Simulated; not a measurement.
## PbF2 (model cell, started as rutile): following an unstable mode

Aim: this structure of PbF2 (model cell, started as rutile) is to be tested for unstable modes, and one is followed downhill.

Main program and level: unnamed code; DFT PBEsol, scalar-relativistic, plane waves, PAW.

This is a report of a sequence of runs, with most program output left out.

The structure was built from a prototype and need not be the compound's stable phase.

## 1. The structure

Symmetry: P4_2/mnm, No. 136, tetragonal system. Conventional cell: a = 5.596 Å, b = 5.596 Å, c = 3.888 Å, α = 90.00°, β = 90.00°, γ = 90.00°. Nearest to Pb lie 6 F at 2.44 to 2.47 Å. F has 3 Pb at 2.44 to 2.47 Å nearest. Farther neighbours and most contacts between anions are not listed.

## 2. Response at finite wavevector

The cell comes from relaxations at this level that are not shown. The mesh has a single point along some directions, so zone-edge points there are not solved. Linear response on a 1×1×2 q mesh gives force constants as far as a supercell of that size would, and the tensors from the zone-centre run are typed in so that the long-range dipole term is interpolated apart.

Input file input.yaml:

```yaml
crystal:
  lattice:
    - [5.5955789177, 0.0, 0.0]
    - [0.0, 5.5955789177, 0.0]
    - [0.0, 0.0, 3.8880504769]
  atoms:
    - { symbol: Pb, position: [0.0, 0.0, 0.0] }
    - { symbol: Pb, position: [0.5, 0.5, 0.5] }
    - { symbol: F, position: [0.307730761, 0.307730761, 0.0] }
    - { symbol: F, position: [0.692269239, 0.692269239, 0.0] }
    - { symbol: F, position: [0.807730761, 0.192269239, 0.5] }
    - { symbol: F, position: [0.192269239, 0.807730761, 0.5] }
kpoints:
  mp_grid: { grid: [4, 4, 6] }
hamiltonian:
  xc: pbesol
scf:
  occupations: { method: fixed }
output:
  eigenvalues: true
phonons:
  method: dfpt
  qmesh: [1, 1, 2]
  temperatures: { t_max: 1000, t_step: 50 }
  qpath:
    path:
      - [[0.0, 0.0, 0.0], [0.0, 0.5, 0.0], [0.5, 0.5, 0.0], [0.0, 0.0, 0.0], [0.0, 0.0, 0.5], [0.0, 0.5, 0.5], [0.5, 0.5, 0.5], [0.0, 0.0, 0.5]]
      - [[0.0, 0.5, 0.0], [0.0, 0.5, 0.5]]
      - [[0.5, 0.5, 0.0], [0.5, 0.5, 0.5]]
    npoints: 10
  non_analytic_term:
    high_frequency_dielectric_tensor: [[3.0708, 0.0, 0.0], [0.0, 3.0708, 0.0], [0.0, 0.0, 3.2795]]
    born_effective_charges:
      - { species: Pb, tensor: [[2.8893, 0.4633, 0.0], [0.4633, 2.8893, 0.0], [0.0, 0.0, 3.5877]] }
      - { species: Pb, tensor: [[2.8893, -0.4633, 0.0], [-0.4633, 2.8893, 0.0], [0.0, 0.0, 3.5877]] }
      - { species: F, tensor: [[-1.4446, -0.9862, 0.0], [-0.9862, -1.4446, 0.0], [0.0, 0.0, -1.7939]] }
      - { species: F, tensor: [[-1.4446, -0.9862, 0.0], [-0.9862, -1.4446, 0.0], [0.0, 0.0, -1.7939]] }
      - { species: F, tensor: [[-1.4446, 0.9862, 0.0], [0.9862, -1.4446, 0.0], [0.0, 0.0, -1.7939]] }
      - { species: F, tensor: [[-1.4446, 0.9862, 0.0], [0.9862, -1.4446, 0.0], [0.0, 0.0, -1.7939]] }
    source: "zone-centre run at this cell"
```

On the command line:

```
dft run input.yaml --threads 8 --pin off --max-ram 14336MiB --backend cpu --events-out ev --progress --plain --runs-dir out
```

The job ended after 18 s (8 threads of Arm Neoverse V2, shared host; peak memory 0.97 GiB).

This step gave:

```yaml
gap_on_the_k_mesh: 3.629 eV
volume_per_atom: 20.29 Å³
sum_rule_residual_before_enforcement: 2.00e-5 eV/Å²
point_group: 4/mmm
highest_optical_mode_at_the_zone_centre_no_lo_to_term: 371.3 cm⁻¹
lowest_optical_zone_centre_mode: 39.56 cm⁻¹
lowest_mode_on_the_q_mesh_acoustic_modes_at_gamma_apart: -59.57 cm⁻¹
highest_frequency_at_a_solved_wavevector_no_lo_to_term_at_gamma: 371.3 cm⁻¹
```

Frequencies (cm⁻¹) solved at each irreducible wavevector; negative means imaginary. Frequencies by wavevector, by row:

```
q in reciprocal lattice units  star  mode 1  mode 2  mode 3  mode 4  mode 16  mode 17  mode 18
                        0 0 0     1       0       0       0    39.6    221.8    292.6    371.3
                     0 0 -0.5     1   -59.6   -59.6    65.6    65.6    226.1      328      328
```

Symmetry leaves 2 wavevectors to solve. The lowest mode among them, the acoustic zeros apart, lies at q = (0, 0, -0.5) and is imaginary, 59.6i cm⁻¹, so the energy falls along it.

## 3. The mode frozen in, largest atomic shift 0 Å

The mode followed lies at q = (0, 0, -0.5) with frequency 59.6i cm⁻¹ and is 2-fold degenerate, the softest among the wavevectors solved. At small amplitude the distorted cell has space group no. 92 by a symmetry search on the positions. The undistorted cell that holds it gives the zero of energy on the same k mesh.

System of this step: PbF2 (model cell, started as rutile). It takes space group P4_2/mnm (No. 136, tetragonal). The conventional cell has a = 5.596 Å, b = 5.596 Å, c = 3.888 Å, α = 90.00°, β = 90.00°, γ = 90.00°. Pb has 6 F at 2.44 to 2.47 Å nearest. F has 3 Pb at 2.44 to 2.47 Å nearest. Farther neighbours and most contacts between anions are not listed.

Input file input.yaml:

```yaml
crystal:
  lattice:
    - [5.5955789177, 0.0, 0.0]
    - [0.0, 5.5955789177, 0.0]
    - [0.0, 0.0, 7.7761009538]
  atoms:
    - { symbol: Pb, position: [0.0, 0.0, 0.0] }
    - { symbol: Pb, position: [0.0, 0.0, 0.5] }
    - { symbol: Pb, position: [0.5, 0.5, 0.25] }
    - { symbol: Pb, position: [0.5, 0.5, 0.75] }
    - { symbol: F, position: [0.307730761, 0.307730761, 0.0] }
    - { symbol: F, position: [0.307730761, 0.307730761, 0.5] }
    - { symbol: F, position: [0.692269239, 0.692269239, 0.0] }
    - { symbol: F, position: [0.692269239, 0.692269239, 0.5] }
    - { symbol: F, position: [0.807730761, 0.192269239, 0.25] }
    - { symbol: F, position: [0.807730761, 0.192269239, 0.75] }
    - { symbol: F, position: [0.192269239, 0.807730761, 0.25] }
    - { symbol: F, position: [0.192269239, 0.807730761, 0.75] }
kpoints:
  mp_grid: { grid: [4, 4, 4] }
hamiltonian:
  xc: pbesol
scf:
  occupations: { method: gaussian, width: 0.02 }
output:
  forces: true
  stress: true
  eigenvalues: true
```

It took 2.1 s on 8 threads; peak memory 1.1 GiB.

This step gave:

* pressure: -0.003758 GPa
* gap on the k-mesh: 3.620 eV
* energy from the undistorted cell: 0 meV/atom

At this level the gap is 3.62 eV on the k-mesh of the self-consistent run, which can miss the band edges.

## 4. The mode frozen in, largest atomic shift 0.32 Å

The atoms are moved along the unstable eigenvector, the largest shift by 0.32 Å, with the cell fixed.

Input file input.yaml:

```yaml
crystal:
  lattice:
    - [5.5955789177, 0.0, 0.0]
    - [0.0, 5.5955789177, 0.0]
    - [0.0, 0.0, 7.7761009538]
  atoms:
    - { symbol: Pb, position: [0.0079427055, -0.0079427055, 0.0] }
    - { symbol: Pb, position: [-0.0079427055, 0.0079427055, 0.5] }
    - { symbol: Pb, position: [0.5079427055, 0.5079427055, 0.25] }
    - { symbol: Pb, position: [0.4920572945, 0.4920572945, 0.75] }
    - { symbol: F, position: [0.2846582925, 0.3308032295, 0.0337959966] }
    - { symbol: F, position: [0.3308032295, 0.2846582925, 0.4662040034] }
    - { symbol: F, position: [0.6691967705, 0.7153417075, -0.0337959966] }
    - { symbol: F, position: [0.7153417075, 0.6691967705, 0.5337959966] }
    - { symbol: F, position: [0.7846582925, 0.1691967705, 0.2162040034] }
    - { symbol: F, position: [0.8308032295, 0.2153417075, 0.7837959966] }
    - { symbol: F, position: [0.1691967705, 0.7846582925, 0.2837959966] }
    - { symbol: F, position: [0.2153417075, 0.8308032295, 0.7162040034] }
kpoints:
  mp_grid: { grid: [4, 4, 4] }
hamiltonian:
  xc: pbesol
scf:
  occupations: { method: gaussian, width: 0.02 }
output:
  forces: true
  stress: true
  eigenvalues: true
```

It took 2.5 s on 8 threads; peak memory 0.95 GiB; 18 s of CPU time.

Numbers from this step:

```yaml
pressure: -0.6415 GPa
gap_on_the_k_mesh: 3.806 eV
energy_from_the_undistorted_cell: -4.045 meV/atom
```

The energy, extrapolated to zero smearing, is -4.04 meV/atom against the undistorted cell.

The run ends at a pressure of -0.64 GPa, with forces up to 0.13 eV/Å.

## 5. Energy along the mode, all amplitudes (two of the runs are shown above)

An imaginary frequency means negative curvature, so the energy should fall and then rise again as anharmonic terms take over.

Numbers from this step:

* depth at the lowest point sampled: 4.045 meV/atom
* largest atomic shift at that point: 0.32 Å

Energy from the parent against largest atomic shift:

```
largest atomic shift (Å)  energy from the parent (meV/atom)
                   0.000                                  0
                   0.040                             -0.158
                   0.080                             -0.611
                   0.140                              -1.71
                   0.220                              -3.36
                   0.320                              -4.04
                   0.450                               1.44
                   0.600                               22.8
```

Displacement at unit largest shift by atom:

```
atom   x (Å)   y (Å)   z (Å)   size
 Pb1   0.139  -0.139   0.000  0.197
 Pb2  -0.139   0.139   0.000  0.197
 Pb3   0.139   0.139   0.000  0.197
 Pb4  -0.139  -0.139   0.000  0.197
  F5  -0.403   0.403   0.821  0.999
  F6   0.403  -0.403  -0.821  0.999
  F7  -0.403   0.403  -0.821  0.999
  F8   0.403  -0.403   0.821  0.999
  F9  -0.403  -0.403  -0.821  0.999
 F10   0.403   0.403   0.821  0.999
 F11  -0.403  -0.403   0.821  0.999
 F12   0.403   0.403  -0.821  0.999
```

The lowest of the steps tried is at 0.32 Å, 4.04 meV/atom below the parent; the bottom of the well need not coincide with a step.

## 6. Relaxation from the frozen mode

Starting from the lowest point found, all atoms and the cell are let go, so that strain and other modes of the same symmetry can join in.

Changes to input.yaml since step 4:

```diff
@@ -23,3 +23,3 @@
 scf:
-  occupations: { method: gaussian, width: 0.02 }
+  occupations: { method: fixed }
 output:
@@ -28 +28,6 @@
   eigenvalues: true
+relax:
+  adjacent_minimum: "off"
+  f_tol: 0.002
+  max_steps: 120
+  cell: { stress_tol: 0.03 }
```

It took 45 s on 8 threads; peak memory 1.1 GiB.

Relaxation path:

```
step  energy less that of the first step (eV)  largest force component (eV/Å)  pressure (GPa)  volume (Å³)
   1                                   0.0000                          0.0900           -0.64       243.47
   2                                  -0.0853                          0.0904            0.30       234.76
   3                                  -0.1622                          0.1245           -1.03       223.32
   4                                  -0.1769                          0.0473            0.10       222.24
   5                                  -0.1858                          0.0252           -0.08       221.56
   6                                  -0.1899                          0.0034            0.03       220.94
   7                                  -0.1910                          0.0020           -0.01       220.62
  8*                                  -0.1667                          0.0019           -0.28       220.62
   9                                  -0.1896                          0.0075            0.24       214.04
  10                                  -0.1840                          0.0025           -0.01       216.77
  11                                  -0.1844                          0.0002            0.00       216.64
 12*                                  -0.1746                          0.0003           -0.07       216.64
  13                                  -0.1783                          0.0035            0.02       215.54
  14                                  -0.1782                          0.0012           -0.01       215.60
 15*                                  -0.1753                          0.0012           -0.02       215.60
```

Relaxation steps marked * repeat the geometry before them on a plane-wave basis chosen anew for their cell, so energy and pressure can jump there.

The run keeps the 8 symmetry operations that it works with, so distortions that break them were not tested.

```
conventional cell, symmetrised  before  after   change
                         a (Å)   5.596  5.182   -7.4 %
                         b (Å)   5.596  5.182   -7.4 %
                         c (Å)   7.776  8.028   +3.2 %
              volume (Å³/atom)   20.29  17.97  -11.4 %
```

The atoms that moved most (Å, as changes of fractional coordinates times the final cell):

```
atom      dx      dy      dz  length
  F6   0.158  -0.103  -0.120   0.224
 F11  -0.158  -0.103   0.120   0.224
  F5  -0.103   0.158   0.120   0.224
  F9  -0.103  -0.158  -0.120   0.224
 F10   0.158   0.103   0.120   0.224
 F12   0.103   0.158  -0.120   0.224
  F7  -0.158   0.103  -0.120   0.224
  F8   0.103  -0.158   0.120   0.224
```

Final coordinates:

```
Pb F
1.0
     5.18228    0.00000    0.00000
     0.00000    5.18228    0.00000
     0.00000    0.00000    8.02795
Pb F
4 8
Direct
  0.03634 0.96366 0.00000
  0.96366 0.03634 0.50000
  0.53634 0.53634 0.25000
  0.46366 0.46366 0.75000
  0.26473 0.36138 0.04870
  0.36138 0.26473 0.45130
  0.63862 0.73527 0.95130
  0.73527 0.63862 0.54870
  0.76473 0.13862 0.20130
  0.86138 0.23527 0.79870
  0.13862 0.76473 0.29870
  0.23527 0.86138 0.70130
```

Numbers from this step:

```
pressure          : -0.01947 GPa
gap on the k-mesh : 4.141 eV
volume per atom   : 17.97 Å³
```

The distorted start has space group P4_12_12; the relaxation ends in P4_12_12.

## 7. What came out

| Property | Result |
| --- | --- |
| unstable mode of the parent | q = (0, 0, -0.5), 60i cm⁻¹ |
| depth at the lowest point sampled | 4.04 meV/atom |
| largest atomic shift at that point | 0.32 Å |
| space group reached (within 0.01 Å) | P4_12_12 |
| energy gained over the parent (first relaxation, on the mesh of the frozen mode) | 18.7 meV/atom |
| volume per atom, phase reached | 18.0 Å³ |
| gap on the k-mesh, phase reached | 4.14 eV |

In words: Along this mode the structure falls into P4_12_12, 18.7 meV/atom below the parent. At the parent's cell the well is 4.045 meV/atom deep on the steps tried, with its lowest point at a shift of 0.32 Å. Relaxing atoms and cell changes the gain by +14.61 meV/atom against the lowest step (energies at zero smearing). Most of the total comes from this relaxation. The modes of the phase reached were not computed on this path. Of the 3 patterns followed to their end from this parent, this one reaches the lowest energy. Each path keeps the symmetry of its pattern, so a lower phase may lie along a pattern not tried. The q mesh is too sparse to interpolate, so only the solved wavevectors are given. The program warns that the interpolation holds no quadrupole term, so branches close to Γ can be off in this crystal. The volume moved by more than a tenth on the k mesh of the start, so the energy gain is rough. Spin-orbit coupling is left out, which can matter for the heavy elements here. The starting cell was built on a prototype and not taken from a measurement, so the phase need not exist.

[Logs are printed without paths, hosts, clocks, repeated set-up lines and the standing remarks that a program may print on its own settings, such as how far it seeks lower states.]

[Hosts, paths, dates, database ids (printed as entryN), source tags and the programs' standing remarks are cut or masked in the printed files.]
